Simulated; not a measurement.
## Puckered SnS monolayer in a perpendicular field

Wanted: the out-of-plane response of the puckered SnS monolayer. A positive field points along +c.

Program: an electronic-structure code. Level of theory: plane-wave DFT, PBE-D3(BJ), built-in PAW (set soft_1); PAW set soft_1. Results are calculated unless marked as measured.

Report form: the programs' logs are mostly left out.

**1. The starting structure**

The cell holds 4 atoms: 2 Sn and 2 S. Cell: a = 4.300 Å, b = 4.080 Å, c = 36.238 Å, α = 90.0°, β = 90.0°, γ = 90.0°. Vacuum lies along c.

**2. Relaxing the slab**

The starting cell is a guess, so the in-plane lattice and the atoms are relaxed first, with the slab cut off from its images along the normal.

Contents of input.yaml:

```yaml
crystal:
  lattice:
    - [4.3, 0.0, 0.0]
    - [0.0, 4.08, 0.0]
    - [0.0, 0.0, 36.2376000003]
  atoms:
    - { symbol: Sn, position: [0.06, 0.0, 0.4636068614] }
    - { symbol: S, position: [0.44, 0.5, 0.466366426] }
    - { symbol: S, position: [0.94, 0.0, 0.533633574] }
    - { symbol: Sn, position: [0.56, 0.5, 0.5363931386] }
  periodic: [true, true, false]
kpoints:
  mp_grid: { grid: [8, 8, 1] }
hamiltonian:
  xc: pbe
  dispersion: d3bj
  pseudopotentials: { kind: paw, paw: { folder: soft_1 } }
scf:
  occupations: { method: fermi_dirac, width: 0.05 }
  convergence: { dr2_threshold: 1.0e-09 }
relax:
  f_tol: 0.004
  max_steps: 90
  cell: {}
output:
  write_potential: true
  write_density: true
  volumetric_format: npy
```

The run is started by

```sh
dft run input.yaml --threads 2 --pin off --max-ram 3072MiB --backend cpu --events-out ev --progress --plain --runs-dir out
```

The job ended after 2 min (2 threads of Arm Neoverse V2, shared host; peak memory 0.81 GiB).

Step by step:

```csv
step,energy less that of the first step (eV),largest force component (eV/Å),volume (Å³)
1,0.0000,0.6262,635.75
2,-0.1520,0.2813,637.36
3,-0.1690,0.0709,638.04
4,-0.1710,0.0426,643.89
5,-0.1717,0.0064,644.48
6,-0.1720,0.0078,642.90
7,-0.1721,0.0018,643.71
8*,-0.1722,0.0018,643.71
```

Relaxation steps marked * repeat the geometry before them on a plane-wave basis chosen anew for their cell, so energy and pressure can jump there.

The run keeps the 4 symmetry operations that it works with, so distortions that break them were not tested.

| cell as run | before | after | change |
| --- | --- | --- | --- |
| a (Å) | 4.300 | 4.380 | +1.9 % |
| b (Å) | 4.080 | 4.055 | -0.6 % |

The atoms that moved most (Å, along periodic axes as changes of fractional coordinates times the final cell, across vacuum about the mean position):

| atom | dx | dy | dz | length |
| --- | --- | --- | --- | --- |
| Sn1 | -0.047 | 0.000 | -0.155 | 0.162 |
| Sn4 | -0.047 | 0.000 | 0.155 | 0.162 |
| S2 | 0.047 | 0.000 | 0.134 | 0.142 |
| S3 | 0.047 | 0.000 | -0.134 | 0.142 |

Final coordinates:

```xyz
4
Lattice="4.3803 0.0000 0.0000 0.0000 4.0553 0.0000 0.0000 0.0000 36.2376" Properties=species:S:1:pos:R:3
Sn    0.2156    0.0000   16.6447
S     1.9746    2.0277   17.0336
S     4.1647    0.0000   19.2040
Sn    2.4057    2.0277   19.5929
```

The lattice constant a goes from 4.300 to 4.380 Å.

**3. Single point, field 0**

A sawtooth potential applies the field, turning back in the middle of the vacuum. With the dipole correction the typed value is the field outside the slab. The induced dipole is small, so the SCF threshold is tight.

The cell differs from the one that the last finished run ended in (c 36.238 → 20.948 Å).

Contents of input.yaml:

```yaml
crystal:
  lattice:
    - [4.3802957635, 0.0, 0.0]
    - [0.0, 4.0553423173, 0.0]
    - [0.0, 0.0, 20.9482002742]
  atoms:
    - { symbol: Sn, position: [0.0492144008, 0.0, 0.4296311799] }
    - { symbol: S, position: [0.4507855992, 0.5, 0.4481944552] }
    - { symbol: S, position: [0.9507855992, 0.0, 0.5518055448] }
    - { symbol: Sn, position: [0.5492144008, 0.5, 0.5703688201] }
kpoints:
  mp_grid: { grid: [10, 12, 1] }
  band_path:
    path:
      - [0, 0, 0]
      - [0.5, 0, 0]
      - [0.5, 0.5, 0]
      - [0, 0, 0]
      - [0, 0.5, 0]
      - [0.5, 0.5, 0]
    npoints: 16
hamiltonian:
  xc: pbe
  dispersion: d3bj
  pseudopotentials: { kind: paw, paw: { folder: soft_1 } }
scf:
  occupations: { method: fermi_dirac, width: 0.02585 }
  convergence: { dr2_threshold: 1.0e-10 }
efield:
  axis: 3
  dipole_correction: true
  ramp_position: 0.97
  ramp_width: 0.06
  amplitude: 0
output:
  dos: { projected: true, e_range: [-6, 5] }
  write_potential: true
  write_density: true
  volumetric_format: npy
  elf: true
```

Run time: 32 s. Hardware: 2 threads; peak memory 0.77 GiB; 63 s of CPU time.

Numbers from this step:

```
gap on the k-mesh                  : 1.657 eV
dipole along the normal            : 5.12e-7 e·Å
gap along the path                 : 1.653 eV
smallest direct gap along the path : 1.792 eV
ionisation energy, upper face      : 4.732 eV
electron affinity, upper face      : 3.080 eV
gap, the smaller of path and mesh  : 1.653 eV
```

Running mean over a fixed 2.8 Å (it still follows the layers) of the planar mean; the ramp of the sawtooth is left out. The electron's electrostatic potential energy less the Fermi level by z:

z (Å), electron's electrostatic potential energy less the Fermi level (eV) and a bar from the least value:
```
      3.0       3.90 ##############################
      3.5       3.90 ##############################
      4.0       3.90 ##############################
      4.5       3.90 ##############################
      5.0       3.90 ##############################
      5.5       3.89 ##############################
      6.0       3.84 ##############################
      6.5       3.66 #############################
      7.0       2.97 ###########################
      7.5       1.45 #####################
      8.0      -0.68 ##############
      8.5      -2.66 ######
      9.0      -3.39 ####
      9.5      -3.58 ###
     10.0      -4.07 #
     10.5      -4.48 
     11.0      -4.00 ##
     11.5      -3.56 ###
     12.0      -3.35 ####
     12.5      -2.52 #######
     13.0      -0.44 ##############
     13.5       1.64 ######################
     14.0       3.08 ###########################
     14.5       3.70 #############################
     15.0       3.85 ##############################
     15.5       3.89 ##############################
     16.0       3.90 ##############################
     16.5       3.90 ##############################
     17.0       3.90 ##############################
     17.5       3.90 ##############################
     18.0       3.90 ##############################
```

The density of states has structure finer than the step of the table below, so its rows give means over 0.2 eV, whole bins alone (the curve runs from -6 to 2.16 eV). Peaks (eV: height): -3.74: 6.26, -2.69: 4.07, -2.53: 7.94, -1.45: 6.06, -1.18: 6.77, 1.55: 4.38, 1.80: 3.05.

Density of states against energy, zero at the Fermi level of the run, which the smearing sets inside the gap; means over each step:

```
energy (eV)  density of states (states/eV a cell)
       -5.8                                 0.422
       -5.6                                 0.367
       -5.4                                 0.311
       -5.2                                 0.230
       -5.0                                 0.286
       -4.8                                  1.73
       -4.6                                  1.45
       -4.4                                  1.66
       -4.2                                  2.64
       -4.0                                  2.84
       -3.8                                  4.89
       -3.6                                  3.92
       -3.4                                  3.13
       -3.2                                  2.59
       -3.0                                  2.93
       -2.8                                  3.44
       -2.6                                  4.36
       -2.4                                  4.35
       -2.2                                  1.81
       -2.0                                  2.42
       -1.8                                  2.15
       -1.6                                  3.27
       -1.4                                  4.25
       -1.2                                  3.92
       -1.0                                  1.80
       -0.8                                 0.212
       -0.6                                     0
       -0.4                                     0
       -0.2                                     0
        0.0                                     0
        0.2                                     0
        0.4                                     0
        0.6                                     0
        0.8                                0.0324
        1.0                                 0.895
        1.2                                  2.44
        1.4                                  3.96
        1.6                                  2.82
        1.8                                  2.67
        2.0                                  2.03
```

Projected DOS per atom over height of the atomic layer and energy from the Fermi level. Layers: SnS SnS from below.

Values in states/eV, 22 rows by 2 columns, each cell a mean:
```
0.51 0.51
0.70 0.70
0.69 0.69
0.09 0.09
0.00 0.00
0.00 0.00
0.00 0.00
0.00 0.00
0.43 0.43
1.02 1.02
0.64 0.64
0.55 0.55
1.05 1.05
0.82 0.82
0.67 0.67
1.01 1.01
0.84 0.84
0.51 0.51
0.39 0.39
0.08 0.08
0.08 0.08
0.11 0.11
```
Columns: height of the atomic layer (Å) from 9.19 to 11.8; rows upwards: energy from the Fermi level (eV) from -5.96 to 2.14.

Electronic bands along the path, in eV, zero at the Fermi level of the run, which the smearing sets inside the gap:

| point | band 17 | band 18 | band 19 | band 20 | band 21 | band 22 | band 23 | band 24 |
| --- | --- | --- | --- | --- | --- | --- | --- | --- |
| Γ | -3.65 | -2.36 | -2.27 | -0.83 | 0.96 | 2.51 | 2.91 | 3.18 |
| halfway | -3.09 | -2.30 | -1.33 | -1.27 | 1.54 | 1.55 | 2.52 | 2.81 |
| X | -2.61 | -2.61 | -1.18 | -1.18 | 1.27 | 1.27 | 2.56 | 2.56 |
| halfway | -2.92 | -2.92 | -1.79 | -1.79 | 2.03 | 2.03 | 3.17 | 3.17 |
| S | -3.87 | -3.87 | -2.08 | -2.08 | 2.73 | 2.73 | 3.52 | 3.52 |
| halfway | -3.13 | -2.30 | -1.87 | -1.16 | 1.43 | 2.28 | 2.28 | 3.29 |
| Γ | -3.65 | -2.36 | -2.27 | -0.83 | 0.96 | 2.51 | 2.91 | 3.18 |
| halfway | -3.21 | -2.29 | -1.58 | -1.20 | 1.49 | 1.58 | 2.61 | 2.87 |
| Y | -2.54 | -2.54 | -1.44 | -1.44 | 1.11 | 1.11 | 2.23 | 2.23 |
| halfway | -3.06 | -3.06 | -1.90 | -1.90 | 1.83 | 1.83 | 3.07 | 3.07 |
| S | -3.87 | -3.87 | -2.08 | -2.08 | 2.73 | 2.73 | 3.52 | 3.52 |

ELF in the ca plane at fractional y = 0.000, with atoms of Sn and S within 0.2 Å of it. It is the smooth field of the valence electrons, not physical close to the nuclei.

Ten even steps from '0' (0.00) to '9' (0.90), each cell a mean:
```
00000000000002589985311236970069841000000000
00000000000001368997533325885588631000000000
00000000000000124677643223788887410000000000
00000000000000001233322101467764100000000000
00000000000000000000000000123321000000000000
00000000000000000000000000000100000000000000
00000000000000000000011000000000000000000000
00000000000000000122222110001110000000000000
00000000000000023554332211245653100000000000
00000000000001257875311222578997410000000000
00000000000002479974100124898999741000000000
00000000000012589974100025983389852000000000
```
Columns run along c (16.0 Å, from fractional 0.06 to 0.82 of the cell), rows up along a (4.4 Å). Atoms in or near the plane, at fractional coordinates: Sn at (0.43, 0.05), S at (0.55, 0.95).

Electrostatic potential energy in the ca plane at fractional y = 0.000, with atoms of Sn and S within 0.2 Å of it. With pseudopotentials it is smooth inside the atoms' cores, unlike the true potential.

Values in eV, 7 rows by 16 columns, each cell a mean:
```
  3   3   3   3   3   3   1 -19 -21 -10 -30 -11   3   3   3   3
  3   3   3   3   3   3   3  -3  -3  -1 -15  -1   3   3   3   3
  3   3   3   3   3   3   3   2   2   3   1   2   3   3   3   3
  3   3   3   3   3   3   3   2   2   3   2   2   3   3   3   3
  3   3   3   3   3   3   2  -4  -4   2   2   3   3   3   3   3
  3   3   3   3   3   3   0 -19 -20  -2  -4   2   3   3   3   3
  3   3   3   3   3   3  -1 -13 -13 -10 -29  -7   3   3   3   3
```
Columns run along c (16.0 Å, from fractional 0.06 to 0.82 of the cell; values clipped at the 3rd and 97th percentile), rows up along a (4.4 Å). Atoms in or near the plane, at fractional coordinates: Sn at (0.43, 0.05), S at (0.55, 0.95).

Valence density in the ca plane at fractional y = 0.000, with atoms of Sn and S within 0.2 Å of it. It is the smooth field of the valence electrons, not physical close to the nuclei.

Ten steps, logarithmic in the rise over the least value, from '0' (0 e/Å³) to '9' (10 e/Å³), each cell a mean:
```
00000000000000000023688633453354200000000000
00000000000000000012355322355553100000000000
00000000000000000001222211234442100000000000
00000000000000000000111101123321000000000000
00000000000000000000000000011111000000000000
00000000000000000000000000000000000000000000
00000000000000000000011100000000000000000000
00000000000000000001111110000100000000000000
00000000000000000011344311111111000000000000
00000000000000000013577632233332100000000000
00000000000000000124799843345543100000000000
00000000000000000124899843454454200000000000
```
Columns run along c (16.0 Å, from fractional 0.06 to 0.82 of the cell), rows up along a (4.4 Å). Atoms in or near the plane, at fractional coordinates: Sn at (0.43, 0.05), S at (0.55, 0.95).

The gap is 1.65 eV, with the valence edge 4.73 eV and the conduction edge 3.08 eV under the upper vacuum level.

**4. Single point, field 0.1 V/Å**

input.yaml, as its differences from that of step 3:

```diff
@@ -31,7 +31,6 @@
   dipole_correction: true
-  ramp_position: 0.97
-  ramp_width: 0.06
-  amplitude: 0
+  ramp_position: 0.9566
+  ramp_width: 0.0869
+  amplitude: 0.1
 output:
-  dos: { projected: true, e_range: [-6, 5] }
   write_potential: true
@@ -39,2 +38 @@
   volumetric_format: npy
-  elf: true
```

Elapsed: 31 s, on 2 threads; peak memory 0.73 GiB.

The dipole is 0.0532 e·Å, and the gap 1.652 eV.

**5. Atoms held, field -0.1 V/Å**

input.yaml, as its differences from that of step 4:

```diff
@@ -33,3 +33,3 @@
   ramp_width: 0.0869
-  amplitude: 0.1
+  amplitude: -0.1
 output:
```

The job ended after 32 s (2 threads; peak memory 0.73 GiB; 63 s of CPU time).

The dipole is -0.0532 e·Å, and the gap 1.652 eV.

**6. Response, atoms held**

This step: plane-wave DFT, PBE-D3(BJ), built-in PAW (set soft_1); response to a field along the normal, atoms held; PAW set soft_1.

The dipoles give the slope, and the difference of two potentials shows where the field is screened.

Numbers from this step:

| Property | Result |
| --- | --- |
| equivalent conductor thickness p/(ε₀AE) | 5.418 Å |
| distance between the outer atoms | 2.948 Å |

Dipole of the cell against applied field:

```
applied field (V/Å)  dipole of the cell (e·Å)
            -0.1000                   -0.0532
             0.0000                    5.1e-7
             0.1000                    0.0532
```

Local field over the applied field, running mean. From the potentials at -0.1 and 0.1 V/Å; running mean over 2.5 Å. Local field over applied field against z:

```
z (Å)  local field over applied field
 4.07                           0.999
 4.36                           0.998
 4.80                           0.995
 5.09                           0.991
 5.53                           0.978
 5.82                           0.962
 6.11                           0.936
 6.55                           0.868
 6.84                           0.797
 7.13                           0.707
 7.56                           0.549
 7.86                           0.440
 8.29                           0.296
 8.58                           0.217
 8.87                           0.151
 9.31                          0.0806
 9.60                          0.0603
 9.89                          0.0600
10.33                          0.0742
10.62                          0.0742
11.06                          0.0600
11.35                          0.0603
11.64                          0.0805
12.07                           0.151
12.37                           0.217
12.66                           0.296
13.09                           0.440
13.38                           0.549
13.82                           0.707
14.11                           0.797
14.40                           0.868
14.84                           0.936
15.13                           0.962
15.42                           0.978
15.86                           0.991
16.15                           0.995
16.58                           0.998
16.87                           0.999
```

Electrons, planar mean, per unit field. Table of induced electron density by z:

```csv
z (Å),induced electron density (e/Å³ per V/Å)
4.5,1.2e-5
5.0,3.5e-5
5.5,9.7e-5
6.0,2.6e-4
6.5,6.5e-4
7.0,0.00150
7.5,0.00285
8.0,0.00356
8.5,0.00193
9.0,-2.1e-4
9.5,-9.8e-4
10.0,8.7e-4
10.5,-7.3e-5
11.0,-8.1e-4
11.5,0.00117
12.0,-3.6e-5
12.5,-0.00213
13.0,-0.00356
13.5,-0.00271
14.0,-0.00138
14.5,-6.0e-4
15.0,-2.3e-4
15.5,-8.8e-5
16.0,-3.1e-5
16.5,-1.1e-5
```

The smaller of the gaps on the path and on the k-mesh, counted as 0 under 0.03 eV. The gap stays at 1.65 eV for applied field from -0.1 to 0.1 V/Å.

By hand: between -0.1 and 0.1 V/Å the dipole changes by 0.1064 e·Å, a slope of 0.5319 e·Å²/V. A perfect conductor of thickness t has p = ε₀AEt, so t = 180.95 × 0.5319 / 17.764 = 5.42 Å (e/ε₀ = 180.95 V·Å, A in Å²).

The induced dipole is that of a conductor 5.42 Å thick.

**7. Results**

| Item | Value |
| --- | --- |
| gap without field | 1.65 eV |
| ionisation energy, upper face | 4.73 eV |
| electron affinity, upper face | 3.08 eV |
| equivalent conductor thickness, atoms held | 5.42 Å |

**Reading.** The induced dipole equals that of a perfect conductor 5.42 Å thick, while the outer atoms lie 2.95 Å apart; an out-of-plane ε follows only once a thickness t is chosen, by 1 − 1/ε = 5.42 Å / t. The gap stays within 0.01 eV of 1.65 eV over the fields run, up to 0.1 V/Å in size. Semilocal functionals give gaps that are too small, and excitons are not included. Spin-orbit coupling is left out, which matters for the bands of elements this heavy.

[Logs are printed without paths, hosts, clocks, repeated set-up lines and the standing remarks that a program may print on its own settings, such as how far it seeks lower states.]

[Hosts, paths, dates, database ids (printed as entryN), source tags and the programs' standing remarks are cut or masked in the printed files.]

[Maps of the electrostatic potential energy from the program leave out the sawtooth potential of an applied field or a dipole correction, so their vacuum need not be flat; planar profiles and work functions include it.]
